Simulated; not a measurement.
**The stack of F-SiSi-F chair under 1T-HfS2, upper layer turned by 180° between two gates**

Wanted: Fermi level and gate voltage of the stack of F-SiSi-F chair under 1T-HfS2, upper layer turned by 180° as it is charged.

Main program and level: unnamed code; plane-wave DFT, LDA, built-in PAW.

### Step 1. The starting structure

The cell holds 7 atoms: 2 F, 2 Si, 2 S and 1 Hf. Its edges and angles: a = 3.652 Å, b = 3.652 Å, c = 51.362 Å, α = 90.0°, β = 90.0°, γ = 120.0°. Regions: layer 1: F-SiSi-F chair, 4 atoms (2 F and 2 Si); layer 2: 1T-HfS2, 3 atoms (2 S and 1 Hf). Vacuum lies along c.

### Step 2. Relaxing the slab

The starting cell is a guess, so the in-plane lattice and the atoms are relaxed first, with the slab cut off from its images along the normal.

input.yaml

```yaml
crystal:
  lattice:
    - [3.6515, 0.0, 0.0]
    - [-1.82575, 3.1622917619, 0.0]
    - [0.0, 0.0, 51.3621591932]
  atoms:
    - { symbol: F, position: [0.6666666667, 0.3333333333, 0.4010734814] }
    - { symbol: Si, position: [0.6666666667, 0.3333333333, 0.4337823867] }
    - { symbol: Si, position: [0.3333333333, 0.6666666667, 0.4481898807] }
    - { symbol: F, position: [0.3333333333, 0.6666666667, 0.480898786] }
    - { symbol: S, position: [0.6666666667, 0.3333333333, 0.5363871074] }
    - { symbol: Hf, position: [0.3333333333, 0.6666666667, 0.567656813] }
    - { symbol: S, position: [0.0, 0.0, 0.5989265186] }
  periodic: [true, true, false]
kpoints:
  mp_grid: { grid: [12, 12, 1] }
hamiltonian:
  xc: lda
scf:
  occupations: { method: fermi_dirac, width: 0.05 }
  convergence: { dr2_threshold: 1.0e-09 }
relax:
  f_tol: 0.004
  max_steps: 90
  cell: {}
output:
  write_potential: true
  write_density: true
  volumetric_format: npy
```

The run is started by

```
> dft run input.yaml --threads 4 --pin off --max-ram 12288MiB --backend cpu --events-out ev --progress --plain --runs-dir out
```

Numbers of over 12 decimals in the logs are rounded to 6 here.

Output:

```text
Warning: relax.cell: scf.convergence.dr2_threshold = 1e-9 eV is looser than the 1.72196357732e-10 eV advised for a relaxation that steers and ends on the stress (1e-10 eV for each atom of the cell: 7, times the square of relax.cell.stress_2d_tol = 0.05 N/m over 20.2 Å (the atoms' height at the walk's start and 5 Å past either face), 2.480e-2 GPa, over a crystal's default 0.05). What an SCF threshold leaves in a stress goes as its square root, and in the free energy as the threshold itself, and one threshold admits the most on a small cell: [figures from the program's tests cut] Set scf.convergence.dr2_threshold to 1.72196357732e-10 eV or tighter. [rest of the remark cut]
Engine: dft, aarch64-unknown-linux-gnu
Pseudopotentials: kind: paw
Pseudopotential: F, paw, valence charge 7, recommended cutoff 420 eV (normal), F.paw
Pseudopotential: Si, paw, valence charge 4, recommended cutoff 420 eV (normal), Si.paw
Pseudopotential: S, paw, valence charge 6, recommended cutoff 420 eV (normal), S.paw
Pseudopotential: Hf, paw, valence charge 26, recommended cutoff 420 eV (normal), Hf.paw
Functional definition: SPW92
  exchange = slater_x
  correlation = pw_c
Crystal: 7 atoms, lattice volume = 593.084 Å³
Basis set: ecut = 420 eV, 11403 PW (Γ)
Bands: 37, of which v1, the nominal top of the filled ones, is band 30 counted from 1 (29 counted from 0)
Symmetry: 6 space group operations
Space group: P3m1 (ITA 156), of the structure as read, at distance tolerance 8.4e-5 Å
k-points: 19 of 144 (time reversal used)
Non-local potential: F, projectors of the file, l = 0: 2, l = 1: 2, l = 2: 1
Non-local potential: Si, projectors of the file, l = 0: 2, l = 1: 2, l = 2: 2
Non-local potential: S, projectors of the file, l = 0: 2, l = 1: 2, l = 2: 2
Non-local potential: Hf, projectors of the file, l = 0: 3, l = 1: 2, l = 2: 2, l = 3: 3
PAW form: soft (Blöchl's): semilocal exchange-correlation on the pseudo side does not see the compensation charge
PAW frozen core: F, regenerated for the run's functional, and the local potential with it (the file was generated under x = pbe(κ = 0.804, μ = 0.219515), c = pbe(β = 0.066725))
PAW frozen core: Si, regenerated for the run's functional, and the local potential with it (the file was generated under x = pbe(κ = 0.804, μ = 0.219515), c = pbe(β = 0.066725))
PAW frozen core: S, regenerated for the run's functional, and the local potential with it (the file was generated under x = pbe(κ = 0.804, μ = 0.219515), c = pbe(β = 0.066725))
PAW frozen core: Hf, regenerated for the run's functional, and the local potential with it (the file was generated under x = pbe(κ = 0.804, μ = 0.219515), c = pbe(β = 0.066725))
PAW one-centre angular grid: F, 110 points (default); XC on 64 Gauss nodes
PAW one-centre angular grid: Si, 110 points (default); XC on 64 Gauss nodes
PAW one-centre angular grid: S, 110 points (default); XC on 64 Gauss nodes
PAW one-centre angular grid: Hf, 590 points (default); XC on 64 Gauss nodes
Initial density: superposition of atomic densities (neutral atoms: chi_scale 0, normalization atom), corrected by the library's trained network
Initial wavefunctions: pseudopotential atomic-orbital guess
Functional: x = slater, c = lda
SCF iter   1: F=—  HF=-20025.438198 eV  |F-HF|=—  |Δ(HF+E_count)|=         —  Δρ=5.33e-3  dr2=5.13e-1  ethr=1.77e-3  ⟨swp⟩=13.8  Hψ=5124  notcnv=0  defer=3
preconditioner: auto → LDOS  [metal: Δε(μ)=0.055 eV  Ē_g=10.411 eV  σ=0.050 eV  W_gap=0.25  n_scr=30 (ndim 8)  ℏωp=10.6 eV  f_vac=0.748  D(μ)=0.95/eV (n_scr^D=8)  β→1.0]
SCF iter   2: F=—  HF=-20025.456612 eV  |F-HF|=—  |Δ(HF+E_count)|=   1.84e-2  Δρ=7.20e-3  dr2=3.52e-1  ethr=8.55e-4  ⟨swp⟩=3.6  Hψ=1639  notcnv=0  defer=26
SCF iter   3: F=—  HF=-20025.378536 eV  |F-HF|=—  |Δ(HF+E_count)|=   7.81e-2  Δρ=1.44e-3  dr2=5.86e-2  ethr=5.86e-4  ⟨swp⟩=3.2  Hψ=1538  notcnv=0  defer=29
SCF iter   4: F=—  HF=-20025.376884 eV  |F-HF|=—  |Δ(HF+E_count)|=   1.65e-3  Δρ=9.42e-4  dr2=5.15e-2  ethr=9.77e-5  ⟨swp⟩=4.1  Hψ=1548  notcnv=0  defer=28
SCF iter   5: F=—  HF=-20025.372527 eV  |F-HF|=—  |Δ(HF+E_count)|=   4.36e-3  Δρ=4.03e-4  dr2=8.90e-3  ethr=8.58e-5  ⟨swp⟩=2.2  Hψ=873  notcnv=0  defer=29
SCF iter   6: F=—  HF=-20025.371968 eV  |F-HF|=—  |Δ(HF+E_count)|=   5.60e-4  Δρ=1.02e-4  dr2=1.46e-4  ethr=1.48e-5  ⟨swp⟩=2.4  Hψ=882  notcnv=0  defer=29
SCF iter   7: F=—  HF=-20025.372043 eV  |F-HF|=—  |Δ(HF+E_count)|=   7.49e-5  Δρ=7.26e-5  dr2=5.53e-5  ethr=2.43e-7  ⟨swp⟩=3.3  Hψ=1507  notcnv=0  defer=29
SCF iter   8: F=—  HF=-20025.372029 eV  |F-HF|=—  |Δ(HF+E_count)|=   1.38e-5  Δρ=2.74e-5  dr2=3.14e-6  ethr=9.21e-8  ⟨swp⟩=3.0  Hψ=1102  notcnv=0  defer=29
SCF iter   9: F=—  HF=-20025.372082 eV  |F-HF|=—  |Δ(HF+E_count)|=   5.36e-5  Δρ=1.49e-5  dr2=3.82e-6  ethr=5.24e-9  ⟨swp⟩=3.2  Hψ=1621  notcnv=0  defer=29
SCF iter  10: F=—  HF=-20025.372082 eV  |F-HF|=—  |Δ(HF+E_count)|=   3.26e-7  Δρ=7.64e-6  dr2=3.96e-7  ethr=5.24e-9  ⟨swp⟩=2.7  Hψ=1358  notcnv=0  defer=29
SCF iter  11: F=—  HF=-20025.372082 eV  |F-HF|=—  |Δ(HF+E_count)|=   7.99e-8  Δρ=1.86e-6  dr2=3.52e-8  ethr=6.60e-10  ⟨swp⟩=3.5  Hψ=1581  notcnv=0  defer=29
SCF iter  12: F=—  HF=-20025.372082 eV  |F-HF|=—  |Δ(HF+E_count)|=   1.25e-8  Δρ=8.64e-7  dr2=4.21e-9  ethr=5.87e-11  ⟨swp⟩=3.3  Hψ=1453  notcnv=0  defer=29
SCF iter  13: F=-20025.372082 eV  HF=-20025.372082 eV  |F-HF|=4.15e-10  |Δ(HF+E_count)|=   3.48e-9  Δρ=2.11e-7  dr2=6.18e-10  ethr=1.67e-12  ⟨swp⟩=12.2  Hψ=5984  notcnv=0
SCF 1 converged in 13 iterations: F = -20025.372082 eV  dr2 = 6.18e-10
  greatest PAW one-centre occupation: 0.998 electrons in one spin orbital (limit 2), on the Hf atom at site 5 (counted from 0), in its partial waves of l = 3
relax step   1: F+E_penalty+E_count = -20025.37208189 eV  Δ(F+E_penalty+E_count) = +0.000e0 eV  max|allowed force component| = 2.490e0 eV/Å  Δτ_max = 0.0000 Å  P = -0.371 N/m  Ω = 593.084 Å³  fix = [c, alpha, beta]  reactions: c -0.000 N/m  (13 SCF iters, accepted)
Crystal: 7 atoms, lattice volume = 594.247 Å³
Basis set: ecut = 420 eV, 11427 PW (Γ)
Initial density: handed on by an earlier stage of this run
Initial wavefunctions: those handed on with the density
iter 1 solved again at ethr=3.97e-4 eV; its pass at ethr=3.10e-3 eV (dr2=2.38e-1 eV) is discarded
SCF iter   1: F=—  HF=-20026.017836 eV  |F-HF|=—  |Δ(HF+E_count)|=         —  Δρ=3.80e-3  dr2=2.94e-1  ethr=3.97e-4  ⟨swp⟩=2.3  Hψ=4895  notcnv=0
[...]
[... from here on, the SCF cycles and remarks between the steps are left out ...]
relax step   4: F+E_penalty+E_count = -20026.08564469 eV  Δ(F+E_penalty+E_count) = -2.291e-2 eV  max|allowed force component| = 1.802e-1 eV/Å  Δτ_max = 0.1959 Å  P = +0.121 N/m  Ω = 612.122 Å³  energy of the carried Pulay correction = -8.005e-3 eV  fix = [c, alpha, beta]  reactions: c +0.000 N/m  (11 SCF iters, accepted)
relax step   5: F+E_penalty+E_count = -20026.08571437 eV  Δ(F+E_penalty+E_count) = -6.967e-5 eV  max|allowed force component| = 1.107e-1 eV/Å  Δτ_max = 0.1152 Å  P = -0.056 N/m  Ω = 614.615 Å³  energy of the carried Pulay correction = -9.035e-3 eV  fix = [c, alpha, beta]  reactions: c -0.000 N/m  (11 SCF iters, accepted)
relax step   6: F+E_penalty+E_count = -20026.08720440 eV  Δ(F+E_penalty+E_count) = -1.490e-3 eV  max|allowed force component| = 1.493e-2 eV/Å  Δτ_max = 0.0586 Å  P = -0.044 N/m  Ω = 614.724 Å³  energy of the carried Pulay correction = -9.080e-3 eV  fix = [c, alpha, beta]  reactions: c -0.000 N/m  (11 SCF iters, accepted)
relax step   7: F+E_penalty+E_count = -20026.08734553 eV  Δ(F+E_penalty+E_count) = -1.411e-4 eV  max|allowed force component| = 2.387e-3 eV/Å  Δτ_max = 0.0068 Å  P = -0.003 N/m  Ω = 614.498 Å³  energy of the carried Pulay correction = -8.987e-3 eV  fix = [c, alpha, beta]  reactions: c -0.000 N/m  (9 SCF iters, accepted)
relax step   8: F+E_penalty+E_count = -20026.09858886 eV  Δ(F+E_penalty+E_count) = -1.124e-2 eV  max|allowed force component| = 4.070e-3 eV/Å  Δτ_max = 0.0000 Å  P = +0.186 N/m  Ω = 614.498 Å³  fix = [c, alpha, beta]  reactions: c +0.000 N/m  stress off target by 1.86e-1 N/m on what of the cell is left free  SCF on the basis re-selected at this cell (its energy is not comparable with the rows above)  (7 SCF iters)
relax step   9: F+E_penalty+E_count = -20026.09815645 eV  Δ(F+E_penalty+E_count) = +4.324e-4 eV  max|allowed force component| = 3.470e-3 eV/Å  Δτ_max = 0.0048 Å  P = +0.004 N/m  Ω = 615.985 Å³  energy of the carried Pulay correction = -6.063e-4 eV  fix = [c, alpha, beta]  reactions: c +0.000 N/m  (9 SCF iters, accepted)
relax step  10: F+E_penalty+E_count = -20026.09813511 eV  Δ(F+E_penalty+E_count) = +2.134e-5 eV  max|allowed force component| = 1.448e-3 eV/Å  Δτ_max = 0.0042 Å  P = -0.003 N/m  Ω = 616.059 Å³  energy of the carried Pulay correction = -6.364e-4 eV  fix = [c, alpha, beta]  reactions: c -0.000 N/m  (8 SCF iters, accepted)
iter 1 solved again at ethr=1.80e-7 eV; its pass at ethr=3.10e-3 eV (dr2=1.08e-4 eV) is discarded
SCF iter   1: F=—  HF=-20026.098701 eV  |F-HF|=—  |Δ(HF+E_count)|=         —  Δρ=1.08e-5  dr2=1.03e-7  ethr=1.80e-7  ⟨swp⟩=6.0  Hψ=8413  notcnv=0
SCF iter   2: F=—  HF=-20026.098816 eV  |F-HF|=—  |Δ(HF+E_count)|=   1.15e-4  Δρ=8.02e-6  dr2=2.59e-7  ethr=1.71e-10  ⟨swp⟩=4.7  Hψ=2324  notcnv=0
SCF iter   3: F=—  HF=-20026.098816 eV  |F-HF|=—  |Δ(HF+E_count)|=   5.33e-8  Δρ=2.88e-6  dr2=8.91e-8  ethr=1.71e-10  ⟨swp⟩=3.8  Hψ=1689  notcnv=0
SCF iter   4: F=—  HF=-20026.098816 eV  |F-HF|=—  |Δ(HF+E_count)|=   6.21e-9  Δρ=1.65e-6  dr2=8.06e-8  ethr=1.49e-10  ⟨swp⟩=3.3  Hψ=1338  notcnv=0
SCF iter   5: F=—  HF=-20026.098816 eV  |F-HF|=—  |Δ(HF+E_count)|=   2.06e-8  Δρ=6.79e-7  dr2=6.99e-9  ethr=1.34e-10  ⟨swp⟩=2.6  Hψ=899  notcnv=0
SCF iter   6: F=-20026.098816 eV  HF=-20026.098816 eV  |F-HF|=2.71e-8  |Δ(HF+E_count)|=   1.60e-8  Δρ=1.34e-7  dr2=4.40e-10  ethr=1.67e-12  ⟨swp⟩=15.4  Hψ=7017  notcnv=0
SCF 11 converged in 6 iterations: F = -20026.098816 eV  dr2 = 4.40e-10
relax step  11: F+E_penalty+E_count = -20026.09881643 eV  Δ(F+E_penalty+E_count) = -6.813e-4 eV  max|allowed force component| = 1.455e-3 eV/Å  Δτ_max = 0.0000 Å  P = +0.002 N/m  Ω = 616.059 Å³  fix = [c, alpha, beta]  reactions: c +0.000 N/m  stress off target by 2.49e-3 N/m on what of the cell is left free  SCF on the basis re-selected at this cell (its energy is not comparable with the rows above)  (6 SCF iters)
basis re-selected at this cell: Δ(F+E_penalty+E_count) = -6.813e-4 eV, ΔP = +0.005 N/m vs the last step (what re-selecting the basis moved, of the pressure what is left beyond the Pulay correction that the steps carried, after the strain that the cell walked since its last selection, with what the two solves' SCF thresholds leave and, on support functions, any second-order correction that the steps lacked; it is no m [...]
WARN: The output density's exchange-correlation potential varies sharply where the density is thin. Do not read a vacuum level from v_tot or v_xc, or from such a field of the output density. On a cell that repeats whose density bears no net charge and no dipole along the vacuum's axis use v_es (v_loc + v_h of the components); under efield.dipole_correction with no amplitude use v_es + v_field, which holds any externa [...]
SCF converged after 6 iterations
Free energy (F): -20026.098816 eV
Harris-Foulkes:  -20026.098816 eV  (|F-HF|=2.71e-8)
Internal energy: -20026.097139 eV  (E = F + TS)
E sigma→0 (E₀):  -20026.097978 eV
Entropy (-TS):   -0.001678 eV (-0.240 meV/atom)
Fermi energy:    -6.157262 eV
--- Per-component energies (eV) ---
  E_band       = -1145.840414
  E_kinetic    = 1131.052229
  E_local      = -265402.976987  (includes V_loc(G=0)·N_el)
  E_nonlocal   = -968.031437
  E_hartree    = 131782.502726
  E_xc         = -754.741537
  E_vxc        = -736.994757  (∫ρ·V_xc dr)
  E_paw        = -9170.038942  (= ΣΔE_a)
  E_vpaw       = 1266.098893  (= ΣTr[D̂ρ^β])
  E_aug_tail   = 0.004054  (compensation charges beyond the density's cutoff)
  E_ewald      = 123352.973952
  E_core_change = 3.158803  (= ΣΔE_core)
  E_smearing   = -0.001678  (= −TS)
  E_closure    = -0.000000  (closes the sum)
  Σ components = -20026.098816   (vs F -20026.098816, Δ=0.00e0)
--- Forces (eV/Å), atoms counted from 1 ---
  atom   1  F     -0.00000000    -0.00000000     0.00031536
  atom   2  Si     0.00000000    -0.00000000     0.00002340
  atom   3  Si     0.00000000     0.00000000    -0.00017144
  atom   4  F      0.00000000     0.00000000    -0.00014043
  atom   5  S     -0.00000000     0.00000000     0.00035054
  atom   6  Hf    -0.00000000     0.00000000     0.00070769
  atom   7  S      0.00000000    -0.00000000    -0.00151617
  max |Σ_I F_I| component: 4.31e-4 eV/Å
--- 2D stress c σ (N/m, compression-positive) ---
        0.002486      -0.000000       0.000000
       -0.000000       0.002486       0.000000
        0.000000       0.000000       0.000000
  P = ½ c Tr σ = 0.0025 N/m
--- Band table (eV; the first three rows and the last of 19) ---
  k-point 0: bands = [... 26 lower, -6.7749, -6.7749, -6.2107, -6.2107, -6.1714, -4.8421, -4.8421, -3.8608, ... 3 higher]
  k-point 1: bands = [... 26 lower, -7.2105, -6.9781, -6.8708, -6.3708, -5.8804, -4.7744, -4.5883, -3.6820, ... 3 higher]
  k-point 2: bands = [... 26 lower, -7.9110, -7.3650, -6.9852, -6.7201, -5.5875, -4.8366, -4.0731, -3.3165, ... 3 higher]
  k-point 18: bands = [... 26 lower, -9.3972, -8.3615, -8.3434, -8.2842, -4.3099, -3.1650, -3.1551, -2.2010, ... 3 higher]
  the weakly bound empty levels are not read free of the cell's end (no_gap_told)
--- Relaxed structure (9 steps of the walk, 9 accepted, 2 SCFs on fresh bases) ---
  F+E_penalty+E_count = -20026.09881643 eV   max|allowed force component| = 1.455e-3 eV/Å   (the final SCF, on the basis selected at the relaxed cell)
  cell:  # Å, volume = 616.0587 Å³
    - [3.721552, 0, 0]
    - [-1.860776, 3.222958, 0]
    - [0, 0, 51.3621591932]
  atoms:
    - { symbol: F, position: [0.666667, 0.333333, 0.408326] }
    - { symbol: Si, position: [0.666667, 0.333333, 0.439506] }
    - { symbol: Si, position: [0.333333, 0.666667, 0.454558] }
    - { symbol: F, position: [0.333333, 0.666667, 0.485806] }
    - { symbol: S, position: [0.666667, 0.333333, 0.533067] }
    - { symbol: Hf, position: [0.333333, 0.666667, 0.559568] }
    - { symbol: S, position: [-2.6740844254909985e-17, 0, 0.586084] }
```

Elapsed: 2.7 min, on 4 threads of Arm Neoverse V1, shared host; peak memory 0.97 GiB; 11 min of CPU time.

The steps of the relaxation:

```tsv
step	energy less that of the first step (eV)	largest force component (eV/Å)	volume (Å³)
1	0.0000	2.4903	593.08
2	-0.5760	1.6051	594.25
3	-0.6906	0.3694	605.77
4	-0.7136	0.1802	612.12
5	-0.7136	0.1107	614.62
6	-0.7151	0.0149	614.72
7	-0.7153	0.0024	614.50
8*	-0.7265	0.0041	614.50
9	-0.7261	0.0035	615.99
10	-0.7261	0.0014	616.06
11*	-0.7267	0.0015	616.06
```

Relaxation steps marked * repeat the geometry before them on a plane-wave basis chosen anew for their cell, so energy and pressure can jump there.

Forces are held to the 6 operations that the run works with; a distortion that breaks them can't arise in this run.

```tsv
cell as run	before	after	change
a (Å)	3.652	3.722	+1.9 %
b (Å)	3.652	3.722	+1.9 %
```

The atoms that moved most (Å, along periodic axes as changes of fractional coordinates times the final cell, across vacuum about the mean position):

```tsv
atom	dx	dy	dz	length
S7	0.000	0.000	-0.660	0.660
Hf6	0.000	0.000	-0.415	0.415
F1	0.000	0.000	0.373	0.373
Si3	0.000	0.000	0.327	0.327
Si2	0.000	0.000	0.294	0.294
F4	0.000	0.000	0.252	0.252
S5	0.000	0.000	-0.171	0.171
```

Final coordinates:

```cif
data_structure
_symmetry_space_group_name_H-M 'P 1'
_symmetry_Int_Tables_number 1
_cell_length_a 3.7216
_cell_length_b 3.7216
_cell_length_c 51.3622
_cell_angle_alpha 90.000
_cell_angle_beta 90.000
_cell_angle_gamma 120.000
_cell_volume 616.06
loop_
_atom_site_label
_atom_site_type_symbol
_atom_site_fract_x
_atom_site_fract_y
_atom_site_fract_z
_atom_site_occupancy
F1 F 0.66667 0.33333 0.40833 1
Si2 Si 0.66667 0.33333 0.43951 1
Si3 Si 0.33333 0.66667 0.45456 1
F4 F 0.33333 0.66667 0.48581 1
S5 S 0.66667 0.33333 0.53307 1
Hf6 Hf 0.33333 0.66667 0.55957 1
S7 S 0.00000 0.00000 0.58608 1
```

This step gave:

```
energy at zero smearing : -20026.0980 eV
```

The lattice constant a goes from 3.652 to 3.722 Å.

(Continued in part 2 of 4.)

[Logs are printed without paths, hosts, clocks, repeated set-up lines and the standing remarks that a program may print on its own settings, such as how far it seeks lower states.]

[Hosts, paths, dates, database ids (printed as entryN), source tags and the programs' standing remarks are cut or masked in the printed files.]

[Maps of the electrostatic potential energy from the program leave out the sawtooth potential of an applied field or a dipole correction, so their vacuum need not be flat; planar profiles and work functions include it.]
